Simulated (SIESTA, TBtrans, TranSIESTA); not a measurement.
# Transport through Ag chain with one Cl atom in line (relaxed at zero bias, lead layers held), part 3 of 3

How does Ag chain with one Cl atom in line (relaxed at zero bias, lead layers held) carry current as the voltage rises? The current runs along the third cell vector; the first and last atoms are layers of the leads.

SIESTA 5.4.2, TranSIESTA 5.4.2 and TBtrans 5.4.2; LDA, numerical atomic orbitals (DZP), PseudoDojo norm-conserving files converted to PSML; Green functions with half-infinite leads (the session's first sound run).

So far, transmission at the Fermi level: step 5 (T(E) at 0 V) 0.215; step 11 (bias 0.4 V) 0.210; step 12 (bias 0.7 V) 0.200; step 15 (case bias reversed, bias -0.1 V) 0.215; step 16 (case bias reversed, bias -0.2 V) 0.214.

**17. Self-consistent junction under bias, case bias reversed, bias -0.4 V (continued)**

Electrostatic, mean over the points within 1.5 Å of the atoms' projections. Table of potential energy less that at 0 V, bias -0.4 V by z:

z (Å), potential energy less that at 0 V, bias -0.4 V (eV) and a bar from the least value:
```
        0     -0.200 
        1     -0.193 #
        2     -0.185 #
        3     -0.178 ##
        4     -0.172 ##
        5     -0.166 ###
        6     -0.162 ###
        7     -0.161 ###
        8     -0.153 ####
        9     -0.169 ##
       10     -0.193 #
       11     -0.171 ##
       12     -0.099 ########
       13     -0.033 #############
       14     -0.008 ##############
       15      0.007 ################
       16      0.059 ###################
       17      0.139 #########################
       18      0.190 #############################
       19      0.162 ###########################
       20      0.138 #########################
       21      0.146 ##########################
       22      0.154 ###########################
       23      0.160 ###########################
       24      0.167 ############################
       25      0.175 ############################
       26      0.183 #############################
       27      0.191 #############################
       28      0.199 ##############################
```

The open region is not held to a fixed charge; it ends 0.089 electron over neutrality, which can shift levels.

**18. Transmission and current under bias, case bias reversed, bias -0.4 V**

This step: LDA, numerical atomic orbitals (DZP), PseudoDojo norm-conserving files converted to PSML; open system by non-equilibrium Green functions (TBtrans 5.4.2).

The input, TBT.fdf:

```
TS.Voltage -0.4 eV
%block TBT.k
  1 0 0 0.0
  0 1 0 0.0
  0 0 1 0.0
%endblock TBT.k
%block TBT.Contour.line
  from -2.0125 eV to 2.0125 eV
  delta 0.025 eV
  method mid-rule
%endblock TBT.Contour.line
TBT.T.Bulk true
TBT.DOS.Gf true
TBT.T.Eig 3
TBT.Elecs.Eta 0.0001 eV
TBT.DOS.A true
TBT.Current.Orb true
%include DEV.fdf
```

Run with:

```sh
$ OMP_NUM_THREADS=1 mpirun -n 4 tbtrans TBT.fdf > reverse.tbt-0.4.out
```

It took 1.4 s on 4 MPI ranks of Arm Neoverse V2, shared host; peak memory 0.21 GiB.

One spin; bias -0.4 V; set to 0 where a lead has no channel. Table of transmission by energy, zero at the mean Fermi level:

| energy (eV) | transmission |
| --- | --- |
| -2.000 | 1.74 |
| -1.900 | 1.98 |
| -1.800 | 2.42 |
| -1.725 | 2.94 |
| -1.700 | 1.07 |
| -1.600 | 0.737 |
| -1.500 | 0 |
| -1.400 | 0 |
| -1.300 | 0 |
| -1.200 | 0.0542 |
| -1.100 | 0 |
| -1.000 | 0 |
| -0.900 | 0 |
| -0.800 | 0.0251 |
| -0.700 | 0.0613 |
| -0.600 | 0.113 |
| -0.500 | 0.172 |
| -0.400 | 0.219 |
| -0.300 | 0.243 |
| -0.250 | 0.246 |
| -0.200 | 0.244 |
| -0.100 | 0.230 |
| 0.000 | 0.210 |
| 0.100 | 0.191 |
| 0.200 | 0.175 |
| 0.300 | 0.162 |
| 0.400 | 0.153 |
| 0.500 | 0.147 |
| 0.600 | 0.143 |
| 0.700 | 0.141 |
| 0.800 | 0.141 |
| 0.900 | 0.142 |
| 1.000 | 0.145 |
| 1.100 | 0.148 |
| 1.200 | 0.152 |
| 1.300 | 0.157 |
| 1.400 | 0.163 |
| 1.500 | 0.169 |
| 1.600 | 0.176 |
| 1.700 | 0.183 |
| 1.800 | 0.191 |
| 1.900 | 0.198 |
| 2.000 | 0.205 |

The current is -6.50 μA for both spins, so I/V is 0.210 G0. TBtrans prints one spin, half of that.

**19. Comparing the runs**

The runs compared:

| bias (V) | current (A, both spins) |
| --- | --- |
| -0.4 | -6.50e-6 |
| -0.2 | -3.32e-6 |
| -0.1 | -1.67e-6 |
| 0.1 | 1.67e-6 |
| 0.2 | 3.32e-6 |
| 0.4 | 6.50e-6 |
| 0.7 | 1.05e-5 |

The runs together. Table of transmission by energy, zero at the mean Fermi level:

| energy (eV) | -0.4 = 0.4 | -0.2 = 0.2 | -0.1 | 0.7 |
| --- | --- | --- | --- | --- |
| -2.000 | 1.74 | 1.71 | 1.70 | 1.87 |
| -1.875 | 2.06 | 1.98 | 1.96 | 2.49 |
| -1.800 | 2.42 | 2.25 | 2.22 | 0.949 |
| -1.725 | 2.94 | 2.62 | 2.56 | 0.665 |
| -1.650 | 0.900 | 2.94 | 2.88 | 0 |
| -1.625 | 0.838 | 2.86 | 2.92 | 0 |
| -1.600 | 0.737 | 0.946 | 2.87 | 0 |
| -1.400 | 0 | 0 | 0 | 0.0934 |
| -1.200 | 0.0542 | 0 | 0 | 0.119 |
| -1.000 | 0 | 0 | 0.00413 | 0 |
| -0.800 | 0.0251 | 0.0322 | 0.0333 | 0 |
| -0.600 | 0.113 | 0.121 | 0.123 | 0.0843 |
| -0.400 | 0.219 | 0.241 | 0.247 | 0.178 |
| -0.250 | 0.246 | 0.264 | 0.269 | 0.212 |
| -0.200 | 0.244 | 0.258 | 0.262 | 0.215 |
| 0.000 | 0.210 | 0.214 | 0.215 | 0.200 |
| 0.200 | 0.175 | 0.174 | 0.174 | 0.174 |
| 0.400 | 0.153 | 0.152 | 0.151 | 0.156 |
| 0.600 | 0.143 | 0.141 | 0.141 | 0.147 |
| 0.800 | 0.141 | 0.139 | 0.139 | 0.145 |
| 1.000 | 0.145 | 0.143 | 0.142 | 0.149 |
| 1.200 | 0.152 | 0.150 | 0.150 | 0.157 |
| 1.400 | 0.163 | 0.161 | 0.161 | 0.168 |
| 1.600 | 0.176 | 0.174 | 0.174 | 0.181 |
| 1.800 | 0.191 | 0.189 | 0.188 | 0.195 |
| 2.000 | 0.205 | 0.204 | 0.204 | 0.209 |

**20. The I-V curve, case bias reversed**

This step: LDA, numerical atomic orbitals (DZP), PseudoDojo norm-conserving files converted to PSML; open system by non-equilibrium Green functions (SIESTA post-processed).

The current through one cell, both spins by bias:

```
bias (V)  self-consistent (μA)  from the zero-bias transmission (μA)
   0.000                     0                                     0
  -0.100                 -1.67                                 -1.67
  -0.200                 -3.32                                 -3.35
  -0.400                 -6.50                                 -6.72
```

**21. Outcome**

```json
{
  "conductance, first run": "0.215 G₀",
  "largest force component left on a free atom in the relaxation shown, at its settings": "0.0460 eV/Å",
  "current at 0.7 V, first run": "10.5 μA",
  "current at -0.4 V, bias reversed": "-6.50 μA"
}
```

**Reading.** The junction conducts 0.215 G0 at zero bias and carries 10.5 μA at 0.7 V. At ±0.4 V the two polarities carry the same current, as the symmetry of the junction demands. The junction passes 22 % of what the lead's channels allow. At 0.7 V the self-consistent current is 0.89 times what the zero-bias transmission gives. The leads are evenly spaced chains of single atoms, an idealisation: real ones can dimerise or buckle, and some carry moments. Of the session's 31 records, 13 are not shown: repeated electrode runs and relaxations, cycles of the same form as earlier ones, some side tests of settings, or summaries that rest on unsound runs.

[Logs are printed without paths, hosts, clocks, repeated set-up lines and the standing remarks that a program may print on its own settings, such as how far it seeks lower states.]

[Hosts, paths, dates, database ids (printed as entryN), source tags and the programs' standing remarks are cut or masked in the printed files.]
